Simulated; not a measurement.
# Sn on Zr(0001), ontop start, 2x2 cell: photoemission fingerprints

Aim: how the adsorbate changes the work function, the valence spectrum and the core levels in Sn on Zr(0001), ontop start, 2x2 cell. Spin–orbit coupling is left out of the bands throughout.

Method: DFT, PBE, plane-wave PAW, default files, scalar-relativistic.

**1. Set-up**

The cell holds 4 atoms: 4 Zr. Its edges and angles: a = 3.230 Å, b = 3.230 Å, c = 22.755 Å, α = 90.0°, β = 90.0°, γ = 60.0°. It derives from Zr. Vacuum lies along c.

**2. The clean face**

The clean face is the reference for what the added atoms change.

File input.yaml:

```yaml
crystal:
  lattice:
    - [3.23, 0.0, 0.0]
    - [1.615, 2.7972620542, 0.0]
    - [0.0, 0.0, 22.755]
  atoms:
    - { symbol: Zr, position: [0.0, 0.0, 0.670402109] }
    - { symbol: Zr, position: [0.666666667, 0.666666667, 0.556800703] }
    - { symbol: Zr, position: [0.0, 0.0, 0.443199297] }
    - { symbol: Zr, position: [0.666666667, 0.666666667, 0.329597891] }
kpoints:
  mp_grid: { grid: [18, 18, 1] }
scf:
  occupations: { method: fermi_dirac, width: 0.05 }
  n_extra_bands: 12
hamiltonian:
  xc: pbe
  pseudopotentials: { kind: paw }
output:
  forces: true
  write_potential: true
  volumetric_format: []
  dos:
    projected: true
    de: 0.05
    e_range: [-30, 12]
    method: { smearing: { sigma: 0.1, scheme: gaussian } }
efield:
  axis: 3
  dipole_correction: true
relax:
  f_tol: 0.03
  max_steps: 50
  constraints: [{ sites: [2, 3] }]
```

Launch:

```
dft run input.yaml --threads 8 --pin off --max-ram 20480MiB --backend cpu --events-out ev --progress --plain --runs-dir out
```

Numbers of over 12 decimals in the logs are rounded to 6 here.

The program printed:

```text
scf.n_extra_bands = 12 over 24 filled bands (N_el = 48.0): the run solves 36 bands
Engine: dft, aarch64-unknown-linux-gnu
Pseudopotentials: kind: paw
Pseudopotential: Zr, paw, valence charge 12, recommended cutoff 420 eV (normal), Zr.paw
Functional definition: PBE
  parameter kappa = 0.804
  parameter beta = 0.066725
  exchange = pbe_x(kappa = kappa, mu = beta*pi^2/3)
  correlation = pbe_c(beta = beta)
Crystal: 4 atoms, lattice volume = 205.595 Å³
Basis set: ecut = 420 eV, 4109 PW (Γ), exchange–correlation on 48×48×320 points (8 copies of the dense FFT grid, shifted against one another)
Bands: 36, of which v1, the nominal top of the filled ones, is band 24 counted from 1 (23 counted from 0)
Symmetry: 6 space group operations
k-points: 37 of 324 (time reversal used)
Non-local potential: Zr, projectors of the file, l = 0: 3, l = 1: 2, l = 2: 2, l = 3: 2
PAW form: soft (Blöchl's): semilocal exchange-correlation on the pseudo side does not see the compensation charge
PAW one-centre angular grid: Zr, 590 points (default); XC on 64 Gauss nodes
Initial density: superposition of atomic densities (neutral atoms: chi_scale 0, normalization atom), corrected by the library's trained network
Initial wavefunctions: pseudopotential atomic-orbital guess
Functional: x = pbe(κ = 0.804, μ = 0.219515), c = pbe(β = 0.066725)
SCF iter   1: F=—  HF=-16733.460048 eV  |F-HF|=—  |Δ(HF+E_count)|=         —  Δρ=5.03e-3  dr2=5.61e-1  ethr=1.77e-3  p=0.000 e·Å  D=6.24e-14 V/Å  ΔV_dip=-0.00 eV  dr2_dipole=1.52e-5  V_vac-E_F(+/−)=4.14/4.14 eV  ⟨swp⟩=5.5  Hψ=5623  notcnv=0  defer=12
efield: sawtooth ramp at fractional position 0.9500 (placed from the atoms, in the widest stretch of the axis that holds none; the zero of the levels goes with the place), width 0.1000; the density the first Hamiltonian is built on has a dipole p = 0.000 e·Å; the dipole correction subtracts the counter field D = 6.24e-14 V/Å, which shifts the + side's vacuum level by -0.00 eV against the − side's; the planar-averaged density in the ramp window peaks in size at 7.5e-5 e/Å³
preconditioner: auto → LDOS  [metal: Δε(μ)=0.020 eV  Ē_g=3.546 eV  σ=0.050 eV  W_gap=0.10  n_scr=14 (ndim 8)  ℏωp=10.4 eV  f_vac=0.462  D(μ)=7.38/eV (n_scr^D=72)  β→1.0]
SCF iter   2: F=—  HF=-16733.448030 eV  |F-HF|=—  |Δ(HF+E_count)|=   1.20e-2  Δρ=1.31e-3  dr2=9.06e-3  ethr=1.17e-3  p=0.000 e·Å  D=1.84e-5 V/Å  ΔV_dip=-0.00 eV  dr2_dipole=1.40e-5  V_vac-E_F(+/−)=4.16/4.16 eV  ⟨swp⟩=1.4  Hψ=1648  notcnv=0  defer=34
SCF iter   3: F=—  HF=-16733.448413 eV  |F-HF|=—  |Δ(HF+E_count)|=   3.83e-4  Δρ=4.71e-4  dr2=3.19e-3  ethr=1.89e-5  p=0.000 e·Å  D=2.74e-6 V/Å  ΔV_dip=-0.00 eV  dr2_dipole=2.43e-7  V_vac-E_F(+/−)=4.17/4.17 eV  ⟨swp⟩=2.4  Hψ=1897  notcnv=0  defer=76
SCF iter   4: F=—  HF=-16733.448494 eV  |F-HF|=—  |Δ(HF+E_count)|=   8.05e-5  Δρ=1.88e-4  dr2=2.17e-4  ethr=6.64e-6  p=-0.000 e·Å  D=-2.79e-6 V/Å  ΔV_dip=0.00 eV  dr2_dipole=1.57e-8  V_vac-E_F(+/−)=4.17/4.17 eV  ⟨swp⟩=1.0  Hψ=1254  notcnv=0  defer=76
iter 5 did not close the SCF: its close was put off for the readings that it lacked (scf_convergence_deferred on its scf_iter line)
SCF iter   5: F=-16733.448502 eV  HF=-16733.448500 eV  |F-HF|=1.80e-6  |Δ(HF+E_count)|=   6.88e-6  Δρ=6.21e-5  dr2=1.18e-5  ethr=4.51e-7  p=-0.000 e·Å  D=-1.94e-6 V/Å  ΔV_dip=0.00 eV  dr2_dipole=9.77e-9  V_vac-E_F(+/−)=4.17/4.17 eV  ⟨swp⟩=2.1  Hψ=1652  notcnv=0  defer=76
SCF iter   6: F=-16733.448506 eV  HF=-16733.448506 eV  |F-HF|=3.81e-7  |Δ(HF+E_count)|=   5.38e-6  Δρ=2.08e-5  dr2=1.88e-6  ethr=2.45e-8  p=-0.000 e·Å  D=-9.55e-7 V/Å  ΔV_dip=0.00 eV  dr2_dipole=1.60e-9  V_vac-E_F(+/−)=4.17/4.17 eV  ⟨swp⟩=12.5  Hψ=10880  notcnv=0
WARN: efield: at this solve's end the planar-averaged density reaches 1.23e-5 e/Å³ inside the ramp window [0.9061, 0.0939] (bound 1e-5 e/Å³); the window's nearer edge stands 5.36 Å from this solve's nearest atom along the axis. Its work functions, free energy, forces, stress, dipole, levels and responses can be off, and this figure does not tell by how much. A short vacuum, a low `basis.ecutwfc` or `basis.ecutrho_ratio` and negative occupations (`scf.occupations.method`) can put density there. See the manual's quickstart, § The vacuum guard
SCF 1 converged in 6 iterations: F = -16733.448506 eV  dr2 = 1.88e-6
  greatest PAW one-centre occupation: 0.996 electrons in one spin orbital (limit 2), on the Zr atom at site 3 (counted from 0), in its partial waves of l = 0
relax step   1: F+E_penalty+E_count = -16733.44850620 eV  Δ(F+E_penalty+E_count) = +0.000e0 eV  max|allowed force component| = 6.210e-1 eV/Å  Δτ_max = 0.0000 Å  (6 SCF iters, dr2 threshold 2.25e-5 eV, accepted)
Initial density: handed on by an earlier stage of this run
Initial wavefunctions: those handed on with the density
SCF iter   1: F=—  HF=-16733.588638 eV  |F-HF|=—  |Δ(HF+E_count)|=         —  Δρ=8.11e-3  dr2=1.67e0  ethr=3.10e-3  p=-0.000 e·Å  D=-1.32e-6 V/Å  ΔV_dip=0.00 eV  dr2_dipole=1.89e-1  V_vac-E_F(+/−)=4.16/4.16 eV  ⟨swp⟩=3.8  Hψ=3386  notcnv=0  defer=66
efield: sawtooth ramp at fractional position 0.9500 (handed on by an earlier solve), width 0.1000; the density the first Hamiltonian is built on has a dipole p = -0.000 e·Å; the dipole correction subtracts the counter field D = -1.32e-6 V/Å, which shifts the + side's vacuum level by +0.00 eV against the − side's; the planar-averaged density in the ramp window peaks in size at 1.3e-5 e/Å³
preconditioner: auto → LDOS  [metal: Δε(μ)=0.012 eV  Ē_g=3.621 eV  σ=0.050 eV  W_gap=0.06  n_scr=14 (ndim 8)  ℏωp=10.4 eV  f_vac=0.468  D(μ)=6.92/eV (n_scr^D=58)  β→1.0]
SCF iter   2: F=—  HF=-16733.496096 eV  |F-HF|=—  |Δ(HF+E_count)|=   9.25e-2  Δρ=4.90e-3  dr2=2.39e-1  ethr=3.10e-3  p=0.011 e·Å  D=1.01e-2 V/Å  ΔV_dip=-0.23 eV  dr2_dipole=4.12e-2  V_vac-E_F(+/−)=3.95/4.18 eV  ⟨swp⟩=2.1  Hψ=2208  notcnv=0  defer=74
SCF iter   3: F=—  HF=-16733.477907 eV  |F-HF|=—  |Δ(HF+E_count)|=   1.82e-2  Δρ=1.97e-3  dr2=5.40e-2  ethr=4.98e-4  p=0.005 e·Å  D=4.81e-3 V/Å  ΔV_dip=-0.11 eV  dr2_dipole=9.21e-3  V_vac-E_F(+/−)=4.08/4.19 eV  ⟨swp⟩=2.6  Hψ=2081  notcnv=0  defer=74
SCF iter   4: F=—  HF=-16733.472886 eV  |F-HF|=—  |Δ(HF+E_count)|=   5.02e-3  Δρ=4.36e-4  dr2=5.42e-3  ethr=1.13e-4  p=0.005 e·Å  D=4.41e-3 V/Å  ΔV_dip=-0.10 eV  dr2_dipole=2.12e-3  V_vac-E_F(+/−)=4.09/4.19 eV  ⟨swp⟩=2.3  Hψ=1855  notcnv=0  defer=74
[...]
SCF iter   3: F=—  HF=-16733.493828 eV  |F-HF|=—  |Δ(HF+E_count)|=   3.51e-3  Δρ=7.23e-4  dr2=4.08e-3  ethr=1.16e-4  p=0.001 e·Å  D=1.27e-3 V/Å  ΔV_dip=-0.03 eV  dr2_dipole=1.04e-4  V_vac-E_F(+/−)=4.16/4.19 eV  ⟨swp⟩=2.0  Hψ=1980  notcnv=0  defer=73
SCF iter   4: F=—  HF=-16733.493109 eV  |F-HF|=—  |Δ(HF+E_count)|=   7.20e-4  Δρ=2.02e-4  dr2=1.56e-4  ethr=8.51e-6  p=0.001 e·Å  D=8.64e-4 V/Å  ΔV_dip=-0.02 eV  dr2_dipole=3.19e-5  V_vac-E_F(+/−)=4.17/4.19 eV  ⟨swp⟩=2.1  Hψ=1970  notcnv=0  defer=75
SCF iter   5: F=-16733.493143 eV  HF=-16733.493151 eV  |F-HF|=8.34e-6  |Δ(HF+E_count)|=   4.28e-5  Δρ=6.62e-5  dr2=1.64e-5  ethr=3.68e-8  p=0.001 e·Å  D=6.28e-4 V/Å  ΔV_dip=-0.01 eV  dr2_dipole=1.21e-6  V_vac-E_F(+/−)=4.17/4.18 eV  ⟨swp⟩=14.5  Hψ=11632  notcnv=0
WARN: efield: at this solve's end the planar-averaged density reaches 1.04e-5 e/Å³ inside the ramp window [0.9048, 0.0927] (bound 1e-5 e/Å³); the window's nearer edge stands 5.39 Å from this solve's nearest atom along the axis. Its work functions, free energy, forces, stress, dipole, levels and responses can be off, and this figure does not tell by how much. A short vacuum, a low `basis.ecutwfc` or `basis.ecutrho_ratio` and negative occupations (`scf.occupations.method`) can put density there. See the manual's quickstart, § The vacuum guard
SCF 3 converged in 5 iterations: F = -16733.493143 eV  dr2 = 1.64e-5
relax step   3: F+E_penalty+E_count = -16733.49314299 eV  Δ(F+E_penalty+E_count) = -2.055e-2 eV  max|allowed force component| = 6.888e-2 eV/Å  Δτ_max = 0.0614 Å  (5 SCF iters, dr2 threshold 1.77e-5 eV, accepted)
SCF iter   1: F=—  HF=-16733.494418 eV  |F-HF|=—  |Δ(HF+E_count)|=         —  Δρ=6.57e-4  dr2=1.44e-2  ethr=2.00e-4  p=0.001 e·Å  D=6.28e-4 V/Å  ΔV_dip=-0.01 eV  dr2_dipole=3.05e-3  V_vac-E_F(+/−)=4.17/4.18 eV  ⟨swp⟩=2.2  Hψ=2245  notcnv=0  defer=72
efield: sawtooth ramp at fractional position 0.9488 (handed on by an earlier solve), width 0.1000; the density the first Hamiltonian is built on has a dipole p = 0.001 e·Å; the dipole correction subtracts the counter field D = 6.28e-4 V/Å, which shifts the + side's vacuum level by -0.01 eV against the − side's; the planar-averaged density in the ramp window peaks in size at 1.0e-5 e/Å³
preconditioner: auto → LDOS  [metal: Δε(μ)=0.013 eV  Ē_g=3.573 eV  σ=0.050 eV  W_gap=0.07  n_scr=14 (ndim 8)  ℏωp=10.4 eV  f_vac=0.465  D(μ)=7.40/eV (n_scr^D=72)  β→1.0]
SCF iter   2: F=—  HF=-16733.493860 eV  |F-HF|=—  |Δ(HF+E_count)|=   5.57e-4  Δρ=3.31e-4  dr2=9.55e-4  ethr=3.00e-5  p=0.001 e·Å  D=1.10e-3 V/Å  ΔV_dip=-0.02 eV  dr2_dipole=1.00e-6  V_vac-E_F(+/−)=4.16/4.18 eV  ⟨swp⟩=1.0  Hψ=1628  notcnv=0  defer=72
SCF iter   3: F=—  HF=-16733.493821 eV  |F-HF|=—  |Δ(HF+E_count)|=   3.93e-5  Δρ=1.34e-4  dr2=1.77e-4  ethr=1.99e-6  p=0.001 e·Å  D=8.84e-4 V/Å  ΔV_dip=-0.02 eV  dr2_dipole=2.48e-6  V_vac-E_F(+/−)=4.16/4.18 eV  ⟨swp⟩=2.1  Hψ=1839  notcnv=0  defer=72
SCF iter   4: F=—  HF=-16733.493797 eV  |F-HF|=—  |Δ(HF+E_count)|=   2.43e-5  Δρ=2.85e-5  dr2=8.63e-6  ethr=3.69e-7  p=0.001 e·Å  D=9.43e-4 V/Å  ΔV_dip=-0.02 eV  dr2_dipole=9.18e-7  V_vac-E_F(+/−)=4.16/4.18 eV  ⟨swp⟩=2.2  Hψ=1732  notcnv=0  defer=72
SCF iter   5: F=—  HF=-16733.493673 eV  |F-HF|=—  |Δ(HF+E_count)|=   1.24e-4  Δρ=8.75e-6  dr2=3.06e-7  ethr=1.80e-8  p=0.001 e·Å  D=9.68e-4 V/Å  ΔV_dip=-0.02 eV  dr2_dipole=4.28e-10  V_vac-E_F(+/−)=4.16/4.18 eV  ⟨swp⟩=1.7  Hψ=1507  notcnv=0  defer=72
SCF iter   6: F=-16733.493673 eV  HF=-16733.493673 eV  |F-HF|=4.25e-9  |Δ(HF+E_count)|=   9.12e-8  Δρ=2.43e-6  dr2=2.10e-8  ethr=2.08e-10  p=0.001 e·Å  D=9.75e-4 V/Å  ΔV_dip=-0.02 eV  dr2_dipole=1.40e-9  V_vac-E_F(+/−)=4.16/4.18 eV  ⟨swp⟩=12.7  Hψ=9098  notcnv=0
WARN: efield: at this solve's end the planar-averaged density reaches 1.02e-5 e/Å³ inside the ramp window [0.9048, 0.0927] (bound 1e-5 e/Å³); the window's nearer edge stands 5.39 Å from this solve's nearest atom along the axis. Its work functions, free energy, forces, stress, dipole, levels and responses can be off, and this figure does not tell by how much. A short vacuum, a low `basis.ecutwfc` or `basis.ecutrho_ratio` and negative occupations (`scf.occupations.method`) can put density there. See the manual's quickstart, § The vacuum guard
SCF 4 converged in 6 iterations: F = -16733.493673 eV  dr2 = 2.10e-8
relax step   4: F+E_penalty+E_count = -16733.49367286 eV  Δ(F+E_penalty+E_count) = -5.299e-4 eV  max|allowed force component| = 2.473e-2 eV/Å  Δτ_max = 0.0110 Å  (6 SCF iters, accepted)
NSCF: frozen V_eff on 37 k-points
the band table was solved once a step of the walk had ended and its energy, with any forces and stress, was formed, with the checks that follow a solve (6172 applications of the Hamiltonian). They found nothing against the state; the energy, forces and stress were not computed again (output.eigenvalues in the input reference)
WARN: The output density's exchange-correlation potential varies sharply where the density is thin. Do not read a vacuum level from v_tot or v_xc, or from such a field of the output density. On a cell that repeats whose density bears no net charge and no dipole along the vacuum's axis use v_es (v_loc + v_h of the components); under efield.dipole_correction with no amplitude use v_es + v_field, which holds any externa [...]
SCF converged after 6 iterations
Free energy (F): -16733.493673 eV
Harris-Foulkes:  -16733.493673 eV  (|F-HF|=4.25e-9)
Internal energy: -16733.434026 eV  (E = F + TS)
E sigma→0 (E₀):  -16733.463850 eV
Entropy (-TS):   -0.059646 eV (-14.912 meV/atom)
Fermi energy:    4.185520 eV
Dipole field:    D = 0.001024 V/Å  (p = 0.001164 e·Å, saw-weighted, corrected)
Work function:   Φ+ = 4.1589 eV   Φ− = 4.1823 eV
Levels:          The Fermi level and band energies are counted from a zero that moves with the ramp; work functions are not
Vacuum region:   at the solve's end the planar-averaged density reaches 1.02e-5 e/Å³ inside the ramp window [0.9048, 0.0927] (bound 1e-5 e/Å³)
--- Per-component energies (eV) ---
  E_band       = -857.750131
  E_kinetic    = 1325.804282
  E_local      = -29614.388515  (includes V_loc(G=0)·N_el)
  E_nonlocal   = 323.541958
  E_hartree    = 14094.151157
  E_xc         = -642.804208
  E_vxc        = -758.561520  (∫ρ·V_xc dr)
  E_paw        = -11816.647275  (= ΣΔE_a)
  E_vpaw       = -322.451349  (= ΣTr[D̂ρ^β])
  E_aug_tail   = 0.000098  (compensation charges beyond the density's cutoff)
  E_efield     = 0.000001  (sawtooth field / dipole correction)
  E_vefield    = -0.001701  (∫n·V_field dr)
  E_ewald      = 9596.908477
  E_smearing   = -0.059646  (= −TS)
  E_closure    = 0.000000  (closes the sum)
  Σ components = -16733.493673   (vs F -16733.493673, Δ=0.00e0)
--- Forces (eV/Å), atoms counted from 1 ---
  atom   1  Zr    -0.00000000     0.00000000     0.00304975
  atom   2  Zr     0.00000000     0.00000000    -0.02472945
  atom   3  Zr     0.00000000     0.00000000    -0.50665539
  atom   4  Zr    -0.00000000    -0.00000000     0.52829765
  max |Σ_I F_I| component: 3.74e-5 eV/Å
--- Band table (eV; the first three rows and the last of 37) ---
  k-point 0: bands = [... 20 lower, 3.9329, 4.2358, 4.7262, 4.8150, 4.9547, 4.9547, 5.0520, 5.0520, ... 8 higher]
  k-point 1: bands = [... 20 lower, 3.8918, 4.2370, 4.6202, 4.6880, 4.9041, 5.0092, 5.0217, 5.1219, ... 8 higher]
  k-point 2: bands = [... 20 lower, 3.7568, 4.1526, 4.3788, 4.4838, 4.6935, 4.8426, 5.1105, 5.2078, ... 8 higher]
  k-point 36: bands = [... 20 lower, 3.1487, 3.3630, 3.4368, 4.2308, 4.2468, 4.2951, 4.3473, 4.4526, ... 8 higher]
--- Relaxed structure (4 steps of the walk, 4 accepted, 0 SCFs on fresh bases) ---
  F+E_penalty+E_count = -16733.49367286 eV   max|allowed force component| = 2.473e-2 eV/Å
  atoms:
    - { symbol: Zr, position: [7.25988054477476e-19, 0, 0.667617] }
    - { symbol: Zr, position: [0.666667, 0.666667, 0.560772] }
    - { symbol: Zr, position: [0.0, 0.0, 0.443199] }
    - { symbol: Zr, position: [0.666667, 0.666667, 0.329598] }
```

Wall time 11 s (8 threads of Arm Neoverse V1, shared host); peak memory 0.89 GiB; 79 s of CPU time.

Step by step:

| step | energy less that of the first step (eV) | largest force component (eV/Å) |
| --- | --- | --- |
| 1 | 0.0000 | 0.6210 |
| 2 | -0.0241 | 0.5316 |
| 3 | -0.0446 | 0.0689 |
| 4 | -0.0452 | 0.0247 |

The run keeps the 6 symmetry operations that it works with, so distortions that break them were not tested.

The atoms that moved most (Å):

| atom | dx | dy | dz | length |
| --- | --- | --- | --- | --- |
| Zr2 | 0.000 | 0.000 | 0.090 | 0.090 |
| Zr1 | 0.000 | 0.000 | -0.063 | 0.063 |

Final coordinates:

```cif
data_structure
_symmetry_space_group_name_H-M 'P 1'
_symmetry_Int_Tables_number 1
_cell_length_a 3.2300
_cell_length_b 3.2300
_cell_length_c 22.7550
_cell_angle_alpha 90.000
_cell_angle_beta 90.000
_cell_angle_gamma 60.000
_cell_volume 205.59
loop_
_atom_site_label
_atom_site_type_symbol
_atom_site_fract_x
_atom_site_fract_y
_atom_site_fract_z
_atom_site_occupancy
Zr1 Zr 0.00000 0.00000 0.66762 1
Zr2 Zr 0.66667 0.66667 0.56077 1
Zr3 Zr 0.00000 0.00000 0.44320 1
Zr4 Zr 0.66667 0.66667 0.32960 1
```

This step gave:

- free energy: -16733.4937 eV
- energy at zero smearing: -16733.4638 eV
- smearing term TS: 0.05965 eV
- Fermi energy: 4.186 eV
- symmetry operations: 6
- zero of energy: Fermi level
- share of occupied states in no projected shell: 0.0069 of the occupied states in the window
- DOS at the Fermi level: 7.377 states/eV/cell
- work function, upper face: 4.159 eV
- work function, lower face: 4.181 eV

The DOS has structure finer than the step of the table below, so its rows give means over 1 eV, whole bins alone (the curve runs from -29.1 to 2.77 eV). Peaks (eV: height): total -27.2: 26.1, -26.7: 27.0, -0.8: 8.27, 0.9: 9.67; Zr 4d -0.8: 7.21, 0.4: 7.21, 0.9: 8.62, 1.7: 6.59; Zr 5s -3.8: 0.850, -2.7: 1.38, -2.2: 1.24, -0.8: 0.781; Zr 5p* 0.7: 0.618, 1.4: 0.607, 1.8: 0.480, 2.5: 0.297; Zr 4p -27.2: 25.6, -26.7: 26.7.

* holds the states left over by the projection beside any projected weight of its own. Table of DOS by E, zero at the Fermi level; means over each step; values in states/eV/cell:

| E (eV) | total | Zr 4d | Zr 5s | Zr 5p* | Zr 4p |
| --- | --- | --- | --- | --- | --- |
| -28 | 0.0370 | 3.0e-4 | 2.2e-4 | 0 | 0.0365 |
| -27 | 19.4 | 0.170 | 0.121 | 0 | 19.1 |
| -26 | 4.61 | 0.0192 | 0.00666 | 0 | 4.59 |
| -25 | 0 | 0 | 0 | 0 | 0 |
| -24 | 0 | 0 | 0 | 0 | 0 |
| -23 | 0 | 0 | 0 | 0 | 0 |
| -22 | 0 | 0 | 0 | 0 | 0 |
| -21 | 0 | 0 | 0 | 0 | 0 |
| -20 | 0 | 0 | 0 | 0 | 0 |
| -19 | 0 | 0 | 0 | 0 | 0 |
| -18 | 0 | 0 | 0 | 0 | 0 |
| -17 | 0 | 0 | 0 | 0 | 0 |
| -16 | 0 | 0 | 0 | 0 | 0 |
| -15 | 0 | 0 | 0 | 0 | 0 |
| -14 | 0 | 0 | 0 | 0 | 0 |
| -13 | 0 | 0 | 0 | 0 | 0 |
| -12 | 0 | 0 | 0 | 0 | 0 |
| -11 | 0 | 0 | 0 | 0 | 0 |
| -10 | 0 | 0 | 0 | 0 | 0 |
| -9 | 0 | 0 | 0 | 0 | 0 |
| -8 | 0 | 0 | 0 | 0 | 0 |
| -7 | 0 | 0 | 0 | 0 | 0 |
| -6 | 0 | 0 | 1.2e-5 | 0 | 0 |
| -5 | 0.208 | 0.00203 | 0.202 | 0.00349 | 0 |
| -4 | 0.614 | 0.0444 | 0.552 | 0.0181 | 0 |
| -3 | 2.18 | 1.05 | 1.08 | 0.0525 | 0 |
| -2 | 4.66 | 3.74 | 0.821 | 0.0990 | 0 |
| -1 | 5.67 | 5.07 | 0.410 | 0.188 | 0 |
| 0 | 6.27 | 5.43 | 0.480 | 0.367 | 0 |
| 1 | 7.25 | 6.28 | 0.425 | 0.541 | 0 |
| 2 | 4.50 | 4.00 | 0.199 | 0.308 | 0 |

Maxima picked by a test of local sharpness, so broad peaks and shoulders can be missing; peaks within 0.45 eV of a curve's cut are left out. Valence peaks, by row:

| photon energy (eV) | binding energy (eV) | height (% of the maximum within 13 eV) | main shell | its share (%) |
| --- | --- | --- | --- | --- |
| 21.2 | 1.95 | 66.63 | Zr 4d | 99.82 |
| 21.2 | 0.8 | 100 | Zr 4d | 99.85 |
| 21.2 | 0.15 | 83.07 | Zr 4d | 99.81 |
| 60 | 26.8 | 276.4 | Zr 4p | 99.61 |
| 60 | 2 | 69.07 | Zr 4d | 91.79 |
| 60 | 0.8 | 100 | Zr 4d | 95.26 |
| 60 | 0.15 | 85.3 | Zr 4d | 95.26 |
| 1487 | 26.8 | 438 | Zr 4p | 99.76 |
| 1487 | 1.95 | 69.03 | Zr 4d | 90.76 |
| 1487 | 0.8 | 100 | Zr 4d | 94.51 |
| 1487 | 0.15 | 83.05 | Zr 4d | 94.09 |
| 5415 | 26.8 | 1259 | Zr 4p | 99.85 |
| 5415 | 2.15 | 83.09 | Zr 4d | 55.91 |
| 5415 | 0.8 | 100 | Zr 4d | 75.08 |
| 5415 | 0.15 | 83.97 | Zr 4d | 73.89 |

The planar mean, electrostatic potential oscillates, so the rows of the table below give means over windows of 1 Å about each position, cut where the curve ends. Its maxima inside the range that stand out by 2 % of the span (Å: eV): 8.8: -0.0689, 11.4: 0.223, 13.9: -1.02. Its minima: 7.5: -18.1, 10.1: -17.9, 12.8: -17.8, 15.2: -18.1.

From the Fermi level. Table of planar mean, electrostatic potential by z; means over each step:

| z (Å) | planar mean, electrostatic potential (eV) |
| --- | --- |
| 0 | 4.17 |
| 1 | 4.18 |
| 2 | 4.18 |
| 3 | 4.18 |
| 4 | 4.15 |
| 5 | 3.85 |
| 6 | 1.57 |
| 7 | -10.9 |
| 8 | -10.5 |
| 9 | -2.32 |
| 10 | -15.2 |
| 11 | -3.98 |
| 12 | -6.20 |
| 13 | -14.0 |
| 14 | -2.70 |
| 15 | -14.7 |
| 16 | -5.74 |
| 17 | 2.77 |
| 18 | 3.99 |
| 19 | 4.14 |
| 20 | 4.16 |
| 21 | 4.16 |
| 22 | 4.16 |

The spectra weight each projected shell by its atomic cross section (Dirac–Hartree–Slater) and angular factor, for unpolarised light with the analyser at 54.7° from the beam. Broadening, on top of any smearing of the DOS itself: a Gaussian of 0.15 eV and a Lorentzian of 0.1 eV plus 0.08 times the binding energy (full widths), Fermi edge at 77 K. Each atom is damped by exp[−depth/(λ cos θ)], θ = 0° from the normal, λ from the universal curve. Curves are cut 10 eV under the photon energy, above any shell that the free atom's threshold puts out of reach, or at the lower edge of the window: 11.2 eV at 21.2 eV, 29.1 eV at 60 eV, 29.1 eV at 1486.7 eV and 29.1 eV at 5414.7 eV. Dipole terms alone, which is rough above 3 keV; no background, satellites or final-state effects.

Share of each shell in the spectrum's area (%), by photon energy:

| shell | 21.2 eV | 60 eV | 1486.7 eV | 5414.7 eV |
| --- | --- | --- | --- | --- |
| Zr 5s | 0.2 | 1.8 | 1.3 | 2.6 |
| Zr 4p | 0.0 | 79.9 | 86.5 | 93.7 |
| Zr 4d | 99.8 | 18.3 | 12.1 | 3.6 |

At the Fermi level the DOS is 7.38 states/eV a cell, and on the broadened curves Zr 4d holds 86 % of the total there.

(Part 1 of 4 ends here.)

[Logs are printed without paths, hosts, clocks, repeated set-up lines and the standing remarks that a program may print on its own settings, such as how far it seeks lower states.]

[Hosts, paths, dates, database ids (printed as entryN), source tags and the programs' standing remarks are cut or masked in the printed files.]

[Maps of the electrostatic potential energy from the program leave out the sawtooth potential of an applied field or a dipole correction, so their vacuum need not be flat; work functions include it.]
